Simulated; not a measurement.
# What other settings do to the phonons of TiGe (model cell, started as zinc blende)

Aim: a phonon run on TiGe (model cell, started as zinc blende) at the usual settings, then tests of other inputs against it.

Calculated with an electronic-structure code; DFT PBE, scalar-relativistic, plane waves, PAW.

The structure was built from a prototype and need not be the compound's stable phase.

## (1) Set-up

The structure is cubic, space group F-43m (No. 216). Conventional cell: a = 5.846 Å, b = 5.846 Å, c = 5.846 Å, α = 90.00°, β = 90.00°, γ = 90.00°. Nearest to Ti lie 4 Ge at 2.53 Å. Nearest to Ge lie 4 Ti at 2.53 Å. Farther neighbours are not listed.

## (2) Zone-centre response

The cell comes from relaxations at this level that are not shown. The zone centre comes first: it holds the modes that light can see, as far as symmetry allows. No field response is asked.

Contents of input.yaml:

```yaml
crystal:
  lattice:
    - [0.0, 2.9230550389, 2.9230550389]
    - [2.9230550389, 0.0, 2.9230550389]
    - [2.9230550389, 2.9230550389, 0.0]
  atoms:
    - { symbol: Ti, position: [0.0, 0.0, 0.0] }
    - { symbol: Ge, position: [0.25, 0.25, 0.25] }
kpoints:
  mp_grid: { grid: [12, 12, 12] }
hamiltonian:
  xc: pbe
scf:
  occupations: { method: gaussian, width: 0.01 }
output:
  eigenvalues: true
phonons:
  method: dfpt
```

The run is started by

```sh
$ dft run input.yaml --threads 4 --pin off --max-ram 7168MiB --backend cpu --events-out ev --progress --plain --runs-dir out
```

Numbers of over 12 decimals in the logs are rounded to 6 here.

What it wrote:

```text
zone centre: on kpoints.mp_grid the ground state, and the responses unless they are solved on pairs of k-points, stand on 163 of the mesh's 1728 k-points, reduced under 8 symmetry operations, with k and −k counted as one. Each operation leaves every solved displacement unchanged or reverses it
Engine: dft, aarch64-unknown-linux-gnu
Pseudopotentials: kind: paw
Pseudopotential: Ti, paw, valence charge 12, recommended cutoff 420 eV (normal), Ti.paw
Pseudopotential: Ge, paw, valence charge 14, recommended cutoff 420 eV (normal), Ge.paw
Functional definition: PBE
  parameter kappa = 0.804
  parameter beta = 0.066725
  exchange = pbe_x(kappa = kappa, mu = beta*pi^2/3)
  correlation = pbe_c(beta = beta)
Crystal: 2 atoms, lattice volume = 49.951 Å³
Basis set: ecut = 420 eV, 941 PW (Γ), exchange–correlation on 60×60×60 points (8 copies of the dense FFT grid, shifted against one another)
Bands: 17, of which v1, the nominal top of the filled ones, is band 13 counted from 1 (12 counted from 0)
Symmetry: 24 space group operations
k-points: 163 of 1728 (irreducible under 8 space group operations, time reversal used)
Non-local potential: Ti, projectors of the file, l = 0: 3, l = 1: 2, l = 2: 3, l = 3: 1
Non-local potential: Ge, projectors of the file, l = 0: 2, l = 1: 2, l = 2: 3, l = 3: 1
PAW form: soft (Blöchl's): semilocal exchange-correlation on the pseudo side does not see the compensation charge
PAW one-centre angular grid: Ti, 590 points (default); XC on 64 Gauss nodes
PAW one-centre angular grid: Ge, 590 points (default); XC on 64 Gauss nodes
Initial density: superposition of atomic densities (neutral atoms: chi_scale 0, normalization atom), corrected by the library's trained network
Initial wavefunctions: pseudopotential atomic-orbital guess
Functional: x = pbe(κ = 0.804, μ = 0.219515), c = pbe(β = 0.066725)
SCF iter   1: F=—  HF=-6793.814277 eV  |F-HF|=—  |Δ(HF+E_count)|=         —  Δρ=6.07e-3  dr2=2.91e-2  ethr=1.77e-3  ⟨swp⟩=5.5  Hψ=12098  notcnv=0
preconditioner: auto → none  [insulator: Δε(μ)=0.290 eV  Ē_g=4.547 eV  σ=0.010 eV  W_gap=1.00  n_scr=14 (ndim 8)  ℏωp=14.9 eV  f_vac=0.002  D(μ)=0.00/eV (n_scr^D=0)  ε∞_Penn≈11.7]
SCF iter   2: F=—  HF=-6793.810745 eV  |F-HF|=—  |Δ(HF+E_count)|=   3.53e-3  Δρ=2.15e-3  dr2=2.56e-3  ethr=1.12e-4  ⟨swp⟩=2.0  Hψ=4720  notcnv=0
SCF iter   3: F=—  HF=-6793.810796 eV  |F-HF|=—  |Δ(HF+E_count)|=   5.18e-5  Δρ=4.80e-4  dr2=5.45e-5  ethr=9.83e-6  ⟨swp⟩=2.7  Hψ=4607  notcnv=0
SCF iter   4: F=—  HF=-6793.810802 eV  |F-HF|=—  |Δ(HF+E_count)|=   5.28e-6  Δρ=1.60e-4  dr2=6.70e-6  ethr=2.10e-7  ⟨swp⟩=2.0  Hψ=4238  notcnv=0
SCF iter   5: F=—  HF=-6793.810805 eV  |F-HF|=—  |Δ(HF+E_count)|=   3.26e-6  Δρ=1.54e-5  dr2=5.38e-8  ethr=2.58e-8  ⟨swp⟩=2.0  Hψ=4238  notcnv=0
SCF iter   6: F=—  HF=-6793.810804 eV  |F-HF|=—  |Δ(HF+E_count)|=   1.28e-6  Δρ=3.09e-6  dr2=2.45e-9  ethr=2.07e-10  ⟨swp⟩=2.0  Hψ=4727  notcnv=0
SCF iter   7: F=—  HF=-6793.810804 eV  |F-HF|=—  |Δ(HF+E_count)|=   5.12e-9  Δρ=3.90e-7  dr2=7.93e-11  ethr=9.44e-12  ⟨swp⟩=3.0  Hψ=4890  notcnv=0
SCF iter   8: F=-6793.810804 eV  HF=-6793.810804 eV  |F-HF|=3.64e-12  |Δ(HF+E_count)|=  1.82e-12  Δρ=1.06e-7  dr2=5.70e-12  ethr=1.00e-12  ⟨swp⟩=5.1  Hψ=10455  notcnv=0
SCF 1 converged in 8 iterations: F = -6793.810804 eV  dr2 = 5.70e-12
  greatest PAW one-centre occupation: 0.999 electrons in one spin orbital (limit 2), on the Ti atom at site 0 (counted from 0), in its partial waves of l = 0
DFPT response loops at Γ: preconditioner auto → none (the input reference at scf.mixing.eps_inf says where Resta's filter doesn't serve); β = 0.50; Broyden in place of MSR1
SCF converged after 8 iterations
Free energy (F): -6793.810804 eV
Harris-Foulkes:  -6793.810804 eV  (|F-HF|=3.64e-12)
Internal energy: -6793.810804 eV  (E = F + TS)
E sigma→0 (E₀):  -6793.810804 eV
Fermi energy:    7.151807 eV
--- Per-component energies (eV) ---
  E_band       = -381.518906
  E_kinetic    = 381.739161
  E_local      = -3701.641739  (includes V_loc(G=0)·N_el)
  E_nonlocal   = 426.752357
  E_hartree    = 1589.182975
  E_xc         = -171.844655
  E_vxc        = -184.829133  (∫ρ·V_xc dr)
  E_paw        = -3066.337700  (= ΣΔE_a)
  E_vpaw       = -481.905898  (= ΣTr[D̂ρ^β])
  E_aug_tail   = 0.000431  (compensation charges beyond the density's cutoff)
  E_ewald      = -2251.661634
  E_smearing   = -0.000000  (= −TS)
  E_closure    = 0.000000  (closes the sum)
  Σ components = -6793.810804   (vs F -6793.810804, Δ=0.00e0)
--- Band table (eV; the first three rows and the last of 163) ---
  k-point 0: bands = [... 9 lower, -1.5469, 6.0925, 6.0925, 6.0925, 8.1286, 8.1286, 11.8806, 13.1769]
  k-point 1: bands = [... 9 lower, -1.4798, 5.9774, 6.1186, 6.1186, 8.1125, 8.1125, 11.7685, 12.9422]
  k-point 2: bands = [... 9 lower, -1.2874, 5.6789, 6.1863, 6.1863, 8.0835, 8.0835, 11.0716, 12.6197]
  k-point 162: bands = [... 9 lower, 0.1558, 5.2359, 5.7168, 6.8769, 7.2869, 8.1278, 8.5806, 9.0601]
--- Phonons (Γ-DFPT): 2 representative perturbations + reference, on 163 of 1728 k-points (Σ response iterations 6) ---
  k mesh reduced under 8 symmetry operations, with k and −k counted as one. Each operation leaves every solved displacement unchanged or reverses it
  ASR residual: 3.951e-5 → 0.000e0 eV/Å²; symmetrization residual: 5.529e-6 eV/Å²
  ASR residual per site (eV/Å²): 3.95e-5 8.36e-6
  Γ frequencies (cm⁻¹): 0.00 0.00 0.00 243.07 243.07 243.07
  non-analytic LO–TO correction: not included (Born effective charges unavailable; polar crystals: no LO–TO splitting at Γ)
```

It took 23 s on 4 threads of Arm Neoverse N1, shared host; peak memory 0.71 GiB.

The column dr2 measures how far the density is from self-consistency, as an energy; F and HF (Harris–Foulkes) agree once it is small.

This step gave:

| Quantity | Value |
| --- | --- |
| gap on the k-mesh | 0.2457 eV |
| volume per atom | 24.98 Å³ |
| sum-rule residual before enforcement | 3.95e-5 eV/Å² |
| point group | -43m |
| highest optical mode at the zone centre (no LO-TO term) | 243.1 cm⁻¹ |
| lowest optical zone-centre mode | 243.1 cm⁻¹ |

Without the LO-TO term. Patterns of degenerate modes are one choice out of their space. The modes at Γ (shares of kinetic energy by element, %):

| mode | frequency (cm⁻¹) | symmetry | Ti % | Ge % |
| --- | --- | --- | --- | --- |
| 1 | 0.0 | acoustic | 40 | 60 |
| 2 | 0.0 | acoustic | 40 | 60 |
| 3 | 0.0 | acoustic | 40 | 60 |
| 4 | 243.1 | T2 | 60 | 40 |
| 5 | 243.1 | T2 | 60 | 40 |
| 6 | 243.1 | T2 | 60 | 40 |

Displacements in mode 4 (243.1 cm⁻¹), the largest set to 1:
```
Ti1  0.00  1.00  0.00
Ge2  0.00 -0.66  0.00
```

Before it was imposed, the acoustic sum rule was missed by 4.0e-5 eV/Å². Small misses are needed for a sound result but don't prove that mesh and cutoff are converged. The lowest optical mode is real, 243 cm⁻¹.

## (3) Response at finite wavevector

Stability and thermal properties need the whole zone. Linear response on a 4×4×4 q mesh gives force constants as far as a supercell of that size would.

Changes to input.yaml since step 2:

```diff
@@ -18 +18,8 @@
   method: dfpt
+  qmesh: [4, 4, 4]
+  temperatures: { t_max: 1000, t_step: 50 }
+  qpath:
+    path:
+      - [[0.0, 0.0, 0.0], [-0.5, -0.5, 0.0], [-0.375, -0.375, 0.25]]
+      - [[-0.375, 0.0, 0.375], [0.0, 0.0, 0.0], [0.0, 0.0, 0.5], [-0.5, -0.25, 0.25], [-0.5, -0.5, 0.0]]
+    npoints: 10
```

What it wrote:

```text
Warning: phonons: the dynamical matrix that this run interpolates holds no multipole term above the dipole-dipole one, and a site of this crystal is no centre of inversion, so its interpolated transverse optical and acoustic branches and sound speeds can stay off near Gamma, and the density of states and the thermodynamics with them. What a run solves at a wave vector of phonons.qpoints, Gamma apart, where the deck admits one, is free of this, and under fd what a larger phonons.supercell samples
[...]
Crystal: 2 atoms, lattice volume = 49.951 Å³
Basis set: ecut = 420 eV, 941 PW (Γ), exchange–correlation on 60×60×60 points (8 copies of the dense FFT grid, shifted against one another)
Bands: 17, of which v1, the nominal top of the filled ones, is band 13 counted from 1 (12 counted from 0)
Symmetry: 24 space group operations
k-points: 72 of 1728 (time reversal used)
[...]
SCF iter   1: F=—  HF=-6793.814259 eV  |F-HF|=—  |Δ(HF+E_count)|=         —  Δρ=6.07e-3  dr2=2.91e-2  ethr=1.77e-3  ⟨swp⟩=5.4  Hψ=5349  notcnv=0
[...]
SCF iter   8: F=-6793.810804 eV  HF=-6793.810804 eV  |F-HF|=5.46e-12  |Δ(HF+E_count)|=  1.82e-12  Δρ=1.05e-7  dr2=5.64e-12  ethr=1.00e-12  ⟨swp⟩=5.2  Hψ=4619  notcnv=0
SCF 1 converged in 8 iterations: F = -6793.810804 eV  dr2 = 5.64e-12
[...]
iter 1 solved again at ethr=4.20e-8 eV; its pass at ethr=3.10e-3 eV (dr2=1.09e-5 eV) is discarded
SCF iter   1: F=—  HF=-6793.810806 eV  |F-HF|=—  |Δ(HF+E_count)|=         —  Δρ=2.70e-7  dr2=3.95e-11  ethr=4.20e-8  ⟨swp⟩=3.0  Hψ=8688  notcnv=0
eigensolver tolerance schedule: the retry pair's looser diagonalisation over-reported the residual by 276475.78 of it (diagonalisation noise at an unbounded share of the residual, at the tolerance the schedule requests for it); recorded, not acted on — ethr = c·dr2/N_el stays at c = 1.0e-1
[...]
SCF iter   2: F=—  HF=-6793.810804 eV  |F-HF|=—  |Δ(HF+E_count)|=   2.33e-6  Δρ=1.54e-7  dr2=1.12e-11  ethr=1.00e-12  ⟨swp⟩=3.5  Hψ=2882  notcnv=0
[...]
SCF iter   7: F=-6793.810804 eV  HF=-6793.810804 eV  |F-HF|=0.00e0  |Δ(HF+E_count)|=  9.09e-13  Δρ=4.27e-10  dr2=9.95e-17  ethr=1.00e-12  ⟨swp⟩=1.0  Hψ=2736  notcnv=0
SCF 2 converged in 7 iterations: F = -6793.810804 eV  dr2 = 9.95e-17
k-points: 280 of 1728 (irreducible under 4 space group operations, time reversal used)
[...]
SCF iter   2: F=-6793.810804 eV  HF=-6793.810804 eV  |F-HF|=9.09e-13  |Δ(HF+E_count)|=  2.82e-10  Δρ=2.90e-8  dr2=6.04e-13  ethr=1.00e-12  ⟨swp⟩=5.2  Hψ=15466  notcnv=0
SCF 3 converged in 2 iterations: F = -6793.810804 eV  dr2 = 6.04e-13
NSCF: frozen V_eff on 6 k-points
[...]
── the response to a field inside a basis, on 12×12×12 k-points: an SCF that follows is theirs, and a resumed run solves both again ──
Bands: 14, of which v1, the nominal top of the filled ones, is band 13 counted from 1 (12 counted from 0)
k-points: 182 of 1728 (irreducible under 6 space group operations, time reversal used)
[...]
Eigensolver: Dense (182 Hₖ)
SCF iter   1: F=—  HF=-6793.808841 eV  |F-HF|=—  |Δ(HF+E_count)|=         —  Δρ=1.25e-4  dr2=1.20e-6  ethr=1.00e-1
[...]
SCF iter   5: F=-6793.808843 eV  HF=-6793.808843 eV  |F-HF|=5.48e-10  |Δ(HF+E_count)|=   2.95e-8  Δρ=2.94e-6  dr2=1.88e-9  ethr=3.33e-10
SCF 1 converged in 5 iterations: F = -6793.808843 eV  dr2 = 1.88e-9
[...]
DFPT response loops at q = (0, 0, 0.25) (fractional): preconditioner auto → Resta (q_TF=auto, 2.447 Å⁻¹)  ε∞=15.6 (no band partly filled); β = 1.00, the filter's whole step (`scf.mixing.beta` (0.50) is not read by the response loops at its default; to damp them type it under 1.00, their step now; it binds the ground state too); Broyden in place of MSR1
[...]
SCF converged after 8 iterations
Free energy (F): -6793.810804 eV
[...]
Internal energy: -6793.810804 eV  (E = F + TS)
E sigma→0 (E₀):  -6793.810804 eV
Fermi energy:    7.151807 eV
[...]
--- Band table (eV; the first three rows and the last of 72) ---
  k-point 0: bands = [... 9 lower, -1.5469, 6.0925, 6.0925, 6.0925, 8.1286, 8.1286, 11.8806, 13.1769]
  k-point 1: bands = [... 9 lower, -1.4798, 5.9774, 6.1186, 6.1186, 8.1125, 8.1125, 11.7685, 12.9422]
  k-point 2: bands = [... 9 lower, -1.2874, 5.6789, 6.1863, 6.1863, 8.0835, 8.0835, 11.0716, 12.6197]
  k-point 71: bands = [... 9 lower, 0.1558, 5.2359, 5.7168, 6.8769, 7.2869, 8.1278, 8.5806, 9.0601]
--- Phonons (Γ-DFPT): 2 representative perturbations + reference (Σ response iterations 6) ---
  ASR residual: 3.857e-5 → 0.000e0 eV/Å²; symmetrization residual: 5.683e-6 eV/Å²
  ASR residual per site (eV/Å²): 3.86e-5 8.41e-6
  Γ frequencies (cm⁻¹): 0.00 0.00 0.00 243.07 243.07 243.07
  Unit cell's response to a homogeneous field: 3 representative field directions (Σ response iterations 15)
  ε∞ (high-frequency dielectric tensor):
       32.535980    -0.000000    -0.000000
       -0.000000    32.535980    -0.000000
       -0.000000    -0.000000    32.535980
  ε⁰ (static dielectric tensor): not given — the deck does not say what the cell's rigid motions are, and on a molecule in a box or a wire the rigid rotations would enter the sum over the modes at Γ. For a crystal or a slab, whose only rigid motions are the translations, set phonons.rigid_motions: translations.
  Born effective charges Z* (e; rows j = field, columns β = displacement):
    site 0:
         4.46820    0.00000    0.00000
         0.00000    4.46820    0.00000
        -0.00000    0.00000    4.46820
    site 1:
        -4.46820   -0.00000   -0.00000
        -0.00000   -4.46820   -0.00000
         0.00000   -0.00000   -4.46820
  Z* charge neutrality: 2.435e-3 e pre-enforcement
  solved inside a basis spanned on the 12×12×12 k-mesh, on 12×12×12 k-points, its susceptibility summed on 16×16×16: ε∞ is read to err by 1.2e-1, Z* by 2.3e-2 e; Z* is corrected for what the basis lacks
  optical modes at Γ without the LO–TO term, one row a degenerate level:
      ω (cm⁻¹)  modes    IR ((D/Å)²/amu)
        243.07      3            47.8930
  optical modes at Γ + LO–TO along q̂ = [1.0000, 0.0000, 0.0000]:
      ω (cm⁻¹)  modes    IR ((D/Å)²/amu)
        243.07      2            31.9286
        282.90      1            15.9643
  optical modes at Γ + LO–TO along q̂ = [0.0000, 1.0000, 0.0000]:
      ω (cm⁻¹)  modes    IR ((D/Å)²/amu)
        243.07      2            31.9286
        282.90      1            15.9643
  optical modes at Γ + LO–TO along q̂ = [0.0000, 0.0000, 1.0000]:
      ω (cm⁻¹)  modes    IR ((D/Å)²/amu)
        243.07      2            31.9286
        282.90      1            15.9643
--- Phonons (arbitrary-q DFPT): 8 irreducible q on the 4×4×4 mesh ---
  q = [0.0000, 0.0000, 0.0000] (star 1, of the zone-centre solve; hermiticity 1.81e-6, symmetrization 7.23e-13): -0.00 -0.00 0.00 243.07 243.07 243.07
  q = [0.0000, 0.0000, 0.2500] (star 8, 2 solved perturbations on 936 of 1728 k-point pairs; hermiticity 1.54e-6, symmetrization 8.72e-13): -23.01 -23.01 86.76 248.44 248.44 271.92
[...]
q = [0.0000, 0.2500, 0.2500] (star 6, 4 solved perturbations in 1608 linear systems a pass and spin channel, the states on 510 of 1728 k-point pairs; hermiticity 1.01e-6, symmetrization 5.20e-13): -29.41 -29.41 100.51 241.86 241.86 267.36
[...]
sum rule: each row above includes the acoustic sum rule's correction from the zone centre's row sums; it moved no ω² by more than (0.47 cm⁻¹)²
  mesh force constants: q→R imaginary residual 2.58e-18; ASR residual 3.857e-5 → 0.000e0 eV/Å²; symmetrization residual 5.329e-15 eV/Å²
  interpolated dispersion: 63 rows × 6 modes
  density of states and harmonic sums: on the 20×20×20 q-mesh, interpolated from the force constants of a 4×4×4 supercell (with the dipole–dipole term)
  largest difference from the sums on the solved wave vectors: F 4.43e-3 eV, S 5.77e-6 and C_V 1.48e-6 eV/K
  zero-point energy: 0.053801 eV/cell   skipped modes (ω ≤ 0): 513, of them read as no rigid motion or as one in doubt: 510 (2.000e0 modes/cell left out, lowest -37.68 cm⁻¹)   left out of the sums: 3.33e-1 of the cell's modes: C_V's classical limit lies that fraction below 3 k_B per atom; for a crystal, a wire or a layer, F and S can be off by more, and a phonons.interpolated_qmesh denser along its periods is the remedy for the sampling
```

Run time: 12 min. Hardware: 4 threads; peak memory 3.4 GiB.

Numbers from this step:

| Item | Value |
| --- | --- |
| sum-rule residual before enforcement | 3.86e-5 eV/Å² |
| lowest frequency on the path | -37.85 cm⁻¹ |
| highest frequency on the path or at a solved wavevector | 282.9 cm⁻¹ |
| lowest mode on the q mesh (acoustic modes at Γ apart) | -32.61 cm⁻¹ |

Frequencies (cm⁻¹) solved at each irreducible wavevector; negative means imaginary. Frequencies by wavevector, by row:

| q in reciprocal lattice units | star | mode 1 | mode 2 | mode 3 | mode 4 | mode 5 | mode 6 |
| --- | --- | --- | --- | --- | --- | --- | --- |
| 0 0 0 | 1 | 0 | 0 | 0 | 243.1 | 243.1 | 243.1 |
| 0 0 0.25 | 8 | -23 | -23 | 86.8 | 248.4 | 248.4 | 271.9 |
| 0 0 -0.5 | 4 | -23.6 | -23.6 | 129.3 | 248.8 | 253.8 | 253.8 |
| 0 0.25 0.25 | 6 | -29.4 | -29.4 | 100.5 | 241.9 | 241.9 | 267.4 |
| 0 0.25 -0.5 | 24 | -32.6 | -24.9 | 152.4 | 234.9 | 242 | 245.6 |
| 0 0.25 -0.25 | 12 | -27.3 | -24.8 | 135.1 | 237.5 | 249.5 | 250.8 |
| 0 -0.5 -0.5 | 3 | -24.8 | -24.8 | 175.6 | 219 | 235.8 | 235.8 |
| 0.25 -0.5 -0.25 | 6 | -30.6 | -29.6 | 180.2 | 212.5 | 231.4 | 243.6 |

Symmetry leaves 8 wavevectors to solve. The lowest mode among them, the acoustic zeros apart, lies at q = (0, 0.25, -0.5) and is imaginary, 32.6i cm⁻¹, so the energy falls along it. Between them the interpolated path dips to 38i cm⁻¹.

## (4) Test: finite displacements in the unit cell alone

The change under test: finite displacements in the unit cell alone. Against the base run the input also has a cap on SCF iterations.

input.yaml, the sections that differ from step 3:

```yaml
scf:
  occupations: { method: gaussian, width: 0.01 }
  max_iter: 70
phonons:
  method: fd
# crystal, kpoints, hamiltonian, output: as in step 3
```

What it wrote:

```text
Error: invalid value for `phonons.supercell`: required by the finite-displacement method on a deck with neither qmesh nor qpoints — the diagonal repeat sets the real-space truncation of the force constants; set supercell: [n1, n2, n3], or qmesh: [n1, n2, n3] to solve the wavevectors of that mesh each in its own smallest supercell, or method: dfpt for the supercell-free response
```

Elapsed: 0.02 s, on 4 threads; peak memory 0.15 GiB.

The program refused the input before any cycle.

The program's message: “Error: invalid value for `phonons.supercell`: required by the finite-displacement method on a deck with neither qmesh nor qpoints — the diagonal repeat sets the real-space truncation of the force cons …”

The fault put into the input: finite displacements without a supercell.

(Continued in part 2 of 2.)

[Logs are printed without paths, hosts, clocks, repeated set-up lines and the standing remarks that a program may print on its own settings, such as how far it seeks lower states.]

[Hosts, paths, dates, database ids (printed as entryN), source tags and the programs' standing remarks are cut or masked in the printed files.]
